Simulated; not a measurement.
# Sb on Au(110), hollow start, 2x2 cell: work function, bands and core levels

What would XPS and UPS show for Sb on Au(110), hollow start, 2x2 cell? Spin–orbit coupling is left out of the bands throughout.

Program: an electronic-structure code. Level of theory: DFT, PBE, plane-wave PAW, scalar-relativistic; PAW set soft_1. Results are calculated unless marked as measured.

### Step 1. Set-up

The cell holds 5 atoms: 5 Au. Cell: a = 4.160 Å, b = 2.942 Å, c = 20.883 Å, α = 90.0°, β = 90.0°, γ = 90.0°. It derives from Au. Vacuum lies along c.

### Step 2. The clean face

The clean face is the reference for what the added atoms change.

input.yaml reads:

```yaml
crystal:
  lattice:
    - [4.16, 0.0, 0.0]
    - [0.0, 2.9415642097, 0.0]
    - [0.0, 0.0, 20.8831284195]
  atoms:
    - { symbol: Au, position: [0.0, 0.0, 0.640858407] }
    - { symbol: Au, position: [0.5, 0.5, 0.570429204] }
    - { symbol: Au, position: [0.0, 0.0, 0.5] }
    - { symbol: Au, position: [0.5, 0.5, 0.429570796] }
    - { symbol: Au, position: [0.0, 0.0, 0.359141593] }
kpoints:
  mp_grid: { grid: [10, 14, 1] }
scf:
  occupations: { method: fermi_dirac, width: 0.05 }
  n_extra_bands: 12
hamiltonian:
  xc: pbe
  pseudopotentials: { kind: paw, paw: { folder: soft_1 } }
output:
  forces: true
  write_potential: true
  volumetric_format: []
  dos:
    projected: true
    de: 0.05
    e_range: [-30, 12]
    method: { smearing: { sigma: 0.1, scheme: gaussian } }
efield:
  axis: 3
  dipole_correction: true
relax:
  f_tol: 0.03
  max_steps: 50
  constraints: [{ sites: [2, 3, 4] }]
```

Started as:

```
$ dft run input.yaml --threads 8 --pin off --max-ram 40960MiB --backend cuda --events-out ev --progress --plain --runs-dir out
```

Numbers of over 12 decimals in the logs are rounded to 6 here.

The program printed:

```text
The last accepted step is kept in <dir> (removed where the run ends without a failure and the disk answers)
scf.n_extra_bands = 12 over 48 filled bands (N_el = 95.0): the run solves 60 bands
Engine: dft, aarch64-unknown-linux-gnu
Pseudopotentials: kind: paw
Pseudopotential: Au, paw, valence charge 19, recommended cutoff 420 eV (normal), soft_1/Au.paw
Functional definition: PBE
  parameter kappa = 0.804
  parameter beta = 0.066725
  exchange = pbe_x(kappa = kappa, mu = beta*pi^2/3)
  correlation = pbe_c(beta = beta)
[...]
Crystal: 5 atoms, lattice volume = 255.545 Å³
Basis set: ecut = 420 eV, 4953 PW (Γ), exchange–correlation on 60×40×288 points (8 copies of the dense FFT grid, shifted against one another)
Bands: 60, of which v1, the nominal top of the filled ones, is band 48 counted from 1 (47 counted from 0)
Symmetry: 4 space group operations
k-points: 48 of 140
Non-local potential: Au, projectors of the file, l = 0: 3, l = 1: 2, l = 2: 2, l = 3: 1
PAW form: soft (Blöchl's): semilocal exchange-correlation on the pseudo side does not see the compensation charge
PAW one-centre angular grid: Au, 590 points (default); XC on 64 Gauss nodes
Initial density: superposition of atomic densities (neutral atoms: chi_scale 0, normalization atom)
Initial wavefunctions: pseudopotential atomic-orbital guess
[...]
Functional: x = pbe(κ = 0.804, μ = 0.219515), c = pbe(β = 0.066725)
SCF iter   1: F=—  HF=-65755.678516 eV  |F-HF|=—  |Δ(HF+E_count)|=         —  Δρ=3.58e-2  dr2=4.11e0  ethr=3.10e-3  p=0.000 e·Å  D=5.12e-14 V/Å  ΔV_dip=-0.00 eV  dr2_dipole=4.06e-9  V_vac-E_F(+/−)=4.36/4.36 eV  ⟨swp⟩=8.7  Hψ=12833  notcnv=0  defer=19
efield: sawtooth ramp at fractional position 0.9500 (placed from the atoms, in the widest stretch of the axis that holds none; the zero of the levels goes with the place), width 0.1000; the density the first Hamiltonian is built on has a dipole p = 0.000 e·Å; the dipole correction subtracts the counter field D = 5.12e-14 V/Å, which shifts the + side's vacuum level by -0.00 eV against the − side's; the planar-averaged density in the ramp window peaks in size at 4.8e-6 e/Å³
preconditioner: auto → LDOS  [metal: Δε(μ)=0.100 eV  Ē_g=8.682 eV  σ=0.050 eV  W_gap=0.44  n_scr=46 (ndim 8)  ℏωp=17.2 eV  f_vac=0.585  D(μ)=1.58/eV (n_scr^D=6)  β→1.0]
SCF iter   2: F=—  HF=-65755.862311 eV  |F-HF|=—  |Δ(HF+E_count)|=   1.84e-1  Δρ=3.86e-2  dr2=3.93e0  ethr=3.10e-3  p=-0.000 e·Å  D=-1.31e-5 V/Å  ΔV_dip=0.00 eV  dr2_dipole=1.95e-8  V_vac-E_F(+/−)=5.15/5.15 eV  ⟨swp⟩=3.1  Hψ=7331  notcnv=0  defer=48
[...]
SCF iter   7: F=-65754.583657 eV  HF=-65754.583656 eV  |F-HF|=5.48e-7  |Δ(HF+E_count)|=   1.83e-5  Δρ=2.32e-5  dr2=1.14e-6  ethr=2.37e-8  p=-0.000 e·Å  D=-6.62e-8 V/Å  ΔV_dip=0.00 eV  dr2_dipole=1.89e-13  V_vac-E_F(+/−)=5.01/5.01 eV  ⟨swp⟩=17.9  Hψ=27612  notcnv=0
SCF 1 converged in 7 iterations: F = -65754.583657 eV  dr2 = 1.14e-6
  greatest PAW one-centre occupation: 1.000 electrons in one spin orbital (limit 2), on the Au atom at site 1 (counted from 0), in its partial waves of l = 0
relax step   1: F+E_penalty+E_count = -65754.58365667 eV  Δ(F+E_penalty+E_count) = +0.000e0 eV  max|allowed force component| = 4.733e-1 eV/Å  Δτ_max = 0.0000 Å  (7 SCF iters, dr2 threshold 2.25e-5 eV, accepted)
[...]
iter 1 solved again at ethr=4.44e-5 eV; its pass at ethr=3.10e-3 eV (dr2=4.22e-2 eV) is discarded
SCF iter   1: F=—  HF=-65754.627781 eV  |F-HF|=—  |Δ(HF+E_count)|=         —  Δρ=3.25e-3  dr2=3.93e-2  ethr=4.44e-5  p=0.000 e·Å  D=1.03e-6 V/Å  ΔV_dip=-0.00 eV  dr2_dipole=4.57e-3  V_vac-E_F(+/−)=4.99/4.99 eV  ⟨swp⟩=2.0  Hψ=11659  notcnv=0  defer=232
efield: sawtooth ramp at fractional position 0.9500 (handed on by an earlier solve), width 0.1000; the density the first Hamiltonian is built on has a dipole p = 0.000 e·Å; the dipole correction subtracts the counter field D = 1.03e-6 V/Å, which shifts the + side's vacuum level by -0.00 eV against the − side's; the planar-averaged density in the ramp window peaks in size at 3.3e-6 e/Å³
preconditioner: auto → LDOS  [metal: Δε(μ)=0.024 eV  Ē_g=9.204 eV  σ=0.050 eV  W_gap=0.12  n_scr=46 (ndim 8)  ℏωp=17.2 eV  f_vac=0.585  D(μ)=1.61/eV (n_scr^D=6)  β→1.0]
[...]
SCF 2 converged in 5 iterations: F = -65754.623803 eV  dr2 = 2.45e-6
[...]
relax step   2: F+E_penalty+E_count = -65754.62380303 eV  Δ(F+E_penalty+E_count) = -4.015e-2 eV  max|allowed force component| = 1.107e-1 eV/Å  Δτ_max = 0.1101 Å  (5 SCF iters, dr2 threshold 1.40e-5 eV, accepted)
[...]
SCF 3 converged in 6 iterations: F = -65754.624977 eV  dr2 = 3.35e-8
relax step   3: F+E_penalty+E_count = -65754.62497690 eV  Δ(F+E_penalty+E_count) = -1.174e-3 eV  max|allowed force component| = 3.386e-2 eV/Å  Δτ_max = 0.0341 Å  (6 SCF iters, accepted)
[...]
SCF 4 converged in 5 iterations: F = -65754.625192 eV  dr2 = 2.90e-8
relax step   4: F+E_penalty+E_count = -65754.62519165 eV  Δ(F+E_penalty+E_count) = -2.147e-4 eV  max|allowed force component| = 2.934e-3 eV/Å  Δτ_max = 0.0104 Å  (5 SCF iters, accepted)
[...]
SCF converged after 5 iterations
Free energy (F): -65754.625192 eV
Harris-Foulkes:  -65754.625192 eV  (|F-HF|=5.98e-9)
Internal energy: -65754.611811 eV  (E = F + TS)
E sigma→0 (E₀):  -65754.618501 eV
Entropy (-TS):   -0.013381 eV (-2.676 meV/atom)
Fermi energy:    3.447510 eV
Dipole field:    D = 0.001093 V/Å  (p = 0.001543 e·Å, saw-weighted, corrected)
Work function:   Φ+ = 4.9766 eV   Φ− = 4.9994 eV
Levels:          The Fermi level and band energies are counted from a zero that moves with the ramp; work functions are not
--- Per-component energies (eV) ---
  E_band       = -2612.651361
  E_kinetic    = 2885.656497
  E_local      = -107930.796456  (includes V_loc(G=0)·N_el)
  E_nonlocal   = 491.576905
  E_hartree    = 52612.779926
  E_xc         = -1071.490379
  E_vxc        = -1300.176180  (∫ρ·V_xc dr)
  E_paw        = -48659.869490  (= ΣΔE_a)
  E_vpaw       = -1984.467879  (= ΣTr[D̂ρ^β])
  E_aug_tail   = 0.008198  (compensation charges beyond the density's cutoff)
  E_efield     = 0.000001  (sawtooth field / dipole correction)
  E_vefield    = -0.000539  (∫n·V_field dr)
  E_ewald      = 35917.522985
  E_smearing   = -0.013381  (= −TS)
  E_closure    = -0.000000  (closes the sum)
  Σ components = -65754.625192   (vs F -65754.625192, Δ=0.00e0)
--- Forces (eV/Å), atoms counted from 1 ---
  atom   1  Au     0.00000000     0.00000000    -0.00087449
  atom   2  Au     0.00000000     0.00000000     0.00293394
  atom   3  Au     0.00000000     0.00000000    -0.08888626
  atom   4  Au     0.00000000     0.00000000    -0.34396417
  atom   5  Au     0.00000000     0.00000000     0.43081514
  max |Σ_I F_I| component: 2.42e-5 eV/Å
--- Band table (eV; the first three rows and the last of 48) ---
  k-point 0: bands = [... 44 lower, 1.4925, 1.6441, 1.9057, 2.1914, 4.0688, 6.0144, 6.7851, 8.2466, ... 8 higher]
  k-point 1: bands = [... 44 lower, 1.4408, 1.7169, 1.8054, 2.2424, 4.1859, 6.3114, 6.8847, 8.3375, ... 8 higher]
  k-point 2: bands = [... 44 lower, 1.3585, 1.5487, 1.8659, 2.3911, 4.5147, 7.0819, 7.1571, 8.5546, ... 8 higher]
  k-point 47: bands = [... 44 lower, 1.8639, 4.0225, 4.2314, 6.3597, 6.4232, 6.4845, 6.5900, 6.7788, ... 8 higher]
--- Relaxed structure (4 steps of the walk, 4 accepted, 0 SCFs on fresh bases) ---
  F+E_penalty+E_count = -65754.62519165 eV   max|allowed force component| = 2.934e-3 eV/Å
  atoms:
    - { symbol: Au, position: [0.0, 0.0, 0.637089] }
    - { symbol: Au, position: [0.5, 0.5, 0.575445] }
    - { symbol: Au, position: [0.0, 0.0, 0.500000] }
    - { symbol: Au, position: [0.5, 0.5, 0.429571] }
    - { symbol: Au, position: [0.0, 0.0, 0.359142] }
```

Wall time 4.5 s (1 × NVIDIA GB200 with 8 threads of Arm Neoverse V2, shared host); peak memory 1.5 GiB; 6.5 s of CPU time.

The steps of the relaxation:

```tsv
step	energy less that of the first step (eV)	largest force component (eV/Å)
1	0.0000	0.4733
2	-0.0401	0.1107
3	-0.0413	0.0339
4	-0.0415	0.0029
```

Forces are held to the 4 operations that the run works with; a distortion that breaks them can't arise in this run.

The atoms that moved most (Å):

```tsv
atom	dx	dy	dz	length
Au2	0.000	0.000	0.105	0.105
Au1	0.000	0.000	-0.079	0.079
```

The relaxed structure:

```xyz
5
Lattice="4.1600 0.0000 0.0000 0.0000 2.9416 0.0000 0.0000 0.0000 20.8831" Properties=species:S:1:pos:R:3
Au    0.0000    0.0000   13.3044
Au    2.0800    1.4708   12.0171
Au    0.0000    0.0000   10.4416
Au    2.0800    1.4708    8.9708
Au    0.0000    0.0000    7.5000
```

This step gave:

| Item | Value |
| --- | --- |
| free energy | -65754.6252 eV |
| energy at zero smearing | -65754.6185 eV |
| smearing term TS | 0.01338 eV |
| Fermi energy | 3.448 eV |
| symmetry operations | 4 |
| zero of energy | Fermi level |
| share of occupied states in no projected shell | 0.011 of the occupied states in the window |
| DOS at the Fermi level | 1.649 states/eV/cell |
| work function, upper face | 4.976 eV |
| work function, lower face | 5.000 eV |

The planar mean, electrostatic potential oscillates, so the rows of the table below give means over windows of 1 Å about each position, cut where the curve ends. Its maxima inside the range that stand out by 2 % of the span (Å: eV): 8.3: -6.19, 9.7: -6.49, 11.2: -5.07. Its minima: 7.5: -7.96, 9.0: -8.59, 10.4: -8.57, 12.6: -8.99.

From the Fermi level. Table of planar mean, electrostatic potential by z; means over each step:

```tsv
z (Å)	planar mean, electrostatic potential (eV)
0	4.99
1	5.00
2	5.00
3	5.00
4	5.00
5	4.95
6	4.18
7	-3.54
8	-6.95
9	-7.91
10	-7.44
11	-6.43
12	-8.30
13	-8.59
14	-1.57
15	4.51
16	4.95
17	4.97
18	4.98
19	4.98
20	4.98
```

The spectra weight each projected shell by its atomic cross section (Dirac–Hartree–Slater) and angular factor, for unpolarised light with the analyser at 45° from the beam. Broadening, on top of any smearing of the DOS itself: a Gaussian of 0.6 eV and a Lorentzian of 0.05 eV plus 0.05 times the binding energy (full widths), Fermi edge at 77 K. Each atom is damped by exp[−depth/(λ cos θ)], θ = 0° from the normal, λ from the universal curve. Curves are cut 10 eV under the photon energy, above any shell that the free atom's threshold puts out of reach, or at the lower edge of the window: 10.2 eV at 21.2 eV, 10.2 eV at 60 eV, 10.2 eV at 150 eV, 10.2 eV at 1486.7 eV and 10.2 eV at 8047.8 eV. Dipole terms alone, which is rough above 3 keV; no background, satellites or final-state effects.

How the area divides among the shells (%):

```tsv
shell	21.2 eV	60 eV	150 eV	1486.7 eV	8047.8 eV
Au 6s	0.3	0.1	2.5	1.1	3.6
Au 5d	99.7	99.9	97.4	98.8	96.3
```

At the Fermi level the DOS is 1.65 states/eV a cell.

### Step 3. Relaxation

System of this step: SbAu20. The cell holds 21 atoms: 1 Sb and 20 Au. Its edges and angles: a = 8.320 Å, b = 5.883 Å, c = 22.633 Å, α = 90.0°, β = 90.0°, γ = 90.0°. It derives from Au. How the cell was made: adsorbate; added: Sb; site: hollow; coverage 0.25 monolayer; cell: 2x2; on one face. Regions: ad, 1 atom (1 Sb); L1, 4 atoms (4 Au); L2, 4 atoms (4 Au); L3, 4 atoms (4 Au); rest, 8 atoms (8 Au). Vacuum lies along c.

The cut or typed positions aren't at rest, and spectra shift with geometry, so the relaxation comes first. 12 atoms are held to stand for the bulk. A dipole correction cancels the field between unlike faces.

input.yaml reads:

```yaml
crystal:
  lattice:
    - [8.32, 0.0, 0.0]
    - [0.0, 5.8831284195, 0.0]
    - [0.0, 0.0, 22.6331284195]
  atoms:
    - { symbol: Sb, position: [0.251191765, 0.25, 0.668627339] }
    - { symbol: Au, position: [0.0, 0.0, 0.591307051] }
    - { symbol: Au, position: [0.5, 0.0, 0.591307051] }
    - { symbol: Au, position: [0.0, 0.5, 0.591307051] }
    - { symbol: Au, position: [0.5, 0.5, 0.591307051] }
    - { symbol: Au, position: [0.25, 0.25, 0.526323454] }
    - { symbol: Au, position: [0.75, 0.25, 0.526323454] }
    - { symbol: Au, position: [0.25, 0.75, 0.526323454] }
    - { symbol: Au, position: [0.75, 0.75, 0.526323454] }
    - { symbol: Au, position: [0.0, 0.0, 0.461339856] }
    - { symbol: Au, position: [0.5, 0.0, 0.461339856] }
    - { symbol: Au, position: [0.0, 0.5, 0.461339856] }
    - { symbol: Au, position: [0.5, 0.5, 0.461339856] }
    - { symbol: Au, position: [0.25, 0.25, 0.396356259] }
    - { symbol: Au, position: [0.75, 0.25, 0.396356259] }
    - { symbol: Au, position: [0.25, 0.75, 0.396356259] }
    - { symbol: Au, position: [0.75, 0.75, 0.396356259] }
    - { symbol: Au, position: [0.0, 0.0, 0.331372661] }
    - { symbol: Au, position: [0.5, 0.0, 0.331372661] }
    - { symbol: Au, position: [0.0, 0.5, 0.331372661] }
    - { symbol: Au, position: [0.5, 0.5, 0.331372661] }
kpoints:
  mp_grid: { grid: [4, 6, 1] }
scf:
  occupations: { method: fermi_dirac, width: 0.05 }
  n_extra_bands: 16
hamiltonian:
  xc: pbe
  pseudopotentials: { kind: paw, paw: { folder: soft_1 } }
output:
  forces: true
  write_potential: true
  volumetric_format: []
efield:
  axis: 3
  dipole_correction: true
relax:
  f_tol: 0.03
  max_steps: 45
  constraints: [{ sites: [9, 10, 11, 12, 13, 14, 15, 16, 17, 18, 19, 20] }]
```

The program printed:

```text
[...]
concurrent solve slots: 6 of 8 are kept, ahead of what memory takes: no pass of the eigensolver takes more rounds on 6
[...]
Crystal: 21 atoms, lattice volume = 1107.838 Å³
Basis set: ecut = 420 eV, 21583 PW (Γ), exchange–correlation on 120×80×320 points (8 copies of the dense FFT grid, shifted against one another)
Bands: 214, of which v1, the nominal top of the filled ones, is band 198 counted from 1 (197 counted from 0)
Symmetry: 2 space group operations
[...]
k-points: 12 of 24 (time reversal used)
[...]
SCF iter   1: F=—  HF=-269507.947180 eV  |F-HF|=—  |Δ(HF+E_count)|=         —  Δρ=3.59e-2  dr2=1.94e1  ethr=3.10e-3  p=-0.000 e·Å  D=-5.52e-7 V/Å  ΔV_dip=0.00 eV  dr2_dipole=2.18e-1  V_vac-E_F(+/−)=4.40/4.40 eV  ⟨swp⟩=6.4  Hψ=10494  notcnv=0  defer=4
[...]
SCF iter   2: F=—  HF=-269508.072046 eV  |F-HF|=—  |Δ(HF+E_count)|=   1.25e-1  Δρ=3.70e-2  dr2=1.52e1  ethr=3.10e-3  p=0.057 e·Å  D=9.37e-3 V/Å  ΔV_dip=-0.21 eV  dr2_dipole=1.49e-1  V_vac-E_F(+/−)=4.72/4.93 eV  ⟨swp⟩=3.0  Hψ=6586  notcnv=0  defer=55
[...]
SCF iter   7: F=-269503.282475 eV  HF=-269503.282469 eV  |F-HF|=6.46e-6  |Δ(HF+E_count)|=   1.75e-5  Δρ=3.08e-5  dr2=1.39e-5  ethr=5.70e-9  p=0.096 e·Å  D=1.56e-2 V/Å  ΔV_dip=-0.35 eV  dr2_dipole=3.30e-7  V_vac-E_F(+/−)=4.60/4.95 eV  ⟨swp⟩=10.9  Hψ=27134  notcnv=0
SCF 1 converged in 7 iterations: F = -269503.282475 eV  dr2 = 1.39e-5
[...]
relax step   1: F+E_penalty+E_count = -269503.28247516 eV  Δ(F+E_penalty+E_count) = +0.000e0 eV  max|allowed force component| = 2.041e0 eV/Å  Δτ_max = 0.0000 Å  (7 SCF iters, dr2 threshold 2.25e-5 eV, accepted)
[...]
SCF 2 converged in 5 iterations: F = -269503.715244 eV  dr2 = 3.75e-5
relax step   2: F+E_penalty+E_count = -269503.71524438 eV  Δ(F+E_penalty+E_count) = -4.328e-1 eV  max|allowed force component| = 1.343e0 eV/Å  Δτ_max = 0.1981 Å  (5 SCF iters, dr2 threshold 1.00e-4 eV, accepted)
[...]
SCF 3 converged in 5 iterations: F = -269503.927619 eV  dr2 = 4.32e-5
relax step   3: F+E_penalty+E_count = -269503.92761856 eV  Δ(F+E_penalty+E_count) = -2.124e-1 eV  max|allowed force component| = 3.736e-1 eV/Å  Δτ_max = 0.1949 Å  (5 SCF iters, dr2 threshold 1.00e-4 eV, accepted)
[...]
relax step   4: F+E_penalty+E_count = -269503.97097073 eV  Δ(F+E_penalty+E_count) = -4.335e-2 eV  max|allowed force component| = 8.713e-2 eV/Å  Δτ_max = 0.1453 Å  (6 SCF iters, dr2 threshold 1.08e-5 eV, accepted)
[...]
SCF 5 converged in 7 iterations: F = -269503.974748 eV  dr2 = 2.04e-8
[...]
relax step   5: F+E_penalty+E_count = -269503.97474772 eV  Δ(F+E_penalty+E_count) = -3.777e-3 eV  max|allowed force component| = 1.600e-2 eV/Å  Δτ_max = 0.0351 Å  (7 SCF iters, accepted)
[...]
SCF converged after 7 iterations
[...]
--- Relaxed structure (5 steps of the walk, 5 accepted, 0 SCFs on fresh bases) ---
  F+E_penalty+E_count = -269503.97474772 eV   max|allowed force component| = 1.600e-2 eV/Å
  atoms:
    - { symbol: Sb, position: [0.250046, 0.25, 0.646400] }
    - { symbol: Au, position: [0.00537852, -0.00422855, 0.591689] }
    - { symbol: Au, position: [0.494628, -0.00426744, 0.591684] }
    - { symbol: Au, position: [0.00537852, 0.504229, 0.591689] }
    - { symbol: Au, position: [0.494628, 0.504267, 0.591684] }
    - { symbol: Au, position: [0.250017, 0.25, 0.521739] }
    - { symbol: Au, position: [0.749993, 0.25, 0.530805] }
    - { symbol: Au, position: [0.249985, 0.75, 0.526987] }
    - { symbol: Au, position: [0.750012, 0.75, 0.536740] }
    - { symbol: Au, position: [0.0, 0.0, 0.461340] }
    - { symbol: Au, position: [0.5, 0.0, 0.461340] }
    - { symbol: Au, position: [0.0, 0.5, 0.461340] }
    - { symbol: Au, position: [0.5, 0.5, 0.461340] }
    - { symbol: Au, position: [0.25, 0.25, 0.396356] }
    - { symbol: Au, position: [0.75, 0.25, 0.396356] }
    - { symbol: Au, position: [0.25, 0.75, 0.396356] }
    - { symbol: Au, position: [0.75, 0.75, 0.396356] }
    - { symbol: Au, position: [0.0, 0.0, 0.331373] }
    - { symbol: Au, position: [0.5, 0.0, 0.331373] }
    - { symbol: Au, position: [0.0, 0.5, 0.331373] }
    - { symbol: Au, position: [0.5, 0.5, 0.331373] }
```

Wall time 7.3 s (1 × NVIDIA GB200 with 8 threads); peak memory 1.8 GiB; 23 s of CPU time.

Step by step:

```tsv
step	energy less that of the first step (eV)	largest force component (eV/Å)
1	0.0000	2.0407
2	-0.4328	1.3429
3	-0.6451	0.3736
4	-0.6885	0.0871
5	-0.6923	0.0160
```

Forces are held to the 2 operations that the run works with; a distortion that breaks them can't arise in this run.

The atoms that moved most (Å):

```tsv
atom	dx	dy	dz	length
Sb1	-0.010	0.000	-0.503	0.503
Au9	0.000	0.000	0.236	0.236
Au6	0.000	0.000	-0.104	0.104
Au7	0.000	0.000	0.101	0.101
Au3	-0.045	-0.025	0.009	0.052
Au5	-0.045	0.025	0.009	0.052
Au2	0.045	-0.025	0.009	0.052
Au4	0.045	0.025	0.009	0.052
```

Final coordinates:

```cif
data_structure
_symmetry_space_group_name_H-M 'P 1'
_symmetry_Int_Tables_number 1
_cell_length_a 8.3200
_cell_length_b 5.8831
_cell_length_c 22.6331
_cell_angle_alpha 90.000
_cell_angle_beta 90.000
_cell_angle_gamma 90.000
_cell_volume 1107.84
loop_
_atom_site_label
_atom_site_type_symbol
_atom_site_fract_x
_atom_site_fract_y
_atom_site_fract_z
_atom_site_occupancy
Sb1 Sb 0.25005 0.25000 0.64640 1
Au2 Au 0.00538 0.99577 0.59169 1
Au3 Au 0.49463 0.99573 0.59168 1
Au4 Au 0.00538 0.50423 0.59169 1
Au5 Au 0.49463 0.50427 0.59168 1
Au6 Au 0.25002 0.25000 0.52174 1
Au7 Au 0.74999 0.25000 0.53080 1
Au8 Au 0.24999 0.75000 0.52699 1
Au9 Au 0.75001 0.75000 0.53674 1
Au10 Au 0.00000 0.00000 0.46134 1
Au11 Au 0.50000 0.00000 0.46134 1
Au12 Au 0.00000 0.50000 0.46134 1
Au13 Au 0.50000 0.50000 0.46134 1
Au14 Au 0.25000 0.25000 0.39636 1
Au15 Au 0.75000 0.25000 0.39636 1
Au16 Au 0.25000 0.75000 0.39636 1
Au17 Au 0.75000 0.75000 0.39636 1
Au18 Au 0.00000 0.00000 0.33137 1
Au19 Au 0.50000 0.00000 0.33137 1
Au20 Au 0.00000 0.50000 0.33137 1
Au21 Au 0.50000 0.50000 0.33137 1
```

Numbers from this step:

| Property | Result |
| --- | --- |
| free energy | -269503.9747 eV |
| energy at zero smearing | -269503.9349 eV |
| smearing term TS | 0.07961 eV |
| Fermi energy | 3.286 eV |
| symmetry operations | 2 |
| work function, upper face | 4.715 eV |
| work function, lower face | 4.984 eV |

The relaxation ends 33 meV an atom lower, with a largest force component of 0.016 eV/Å on the free atoms. For the work function, upper face, step 2 gave 4.98 eV; this run, with 21 atoms, gives 4.72 eV (-5 %).

(Part 1 of 3 ends here.)

[Logs are printed without paths, hosts, clocks, repeated set-up lines and the standing remarks that a program may print on its own settings, such as how far it seeks lower states.]

[Hosts, paths, dates, database ids (printed as entryN), source tags and the programs' standing remarks are cut or masked in the printed files.]

[Maps of the electrostatic potential energy from the program leave out the sawtooth potential of an applied field or a dipole correction, so their vacuum need not be flat; work functions include it.]
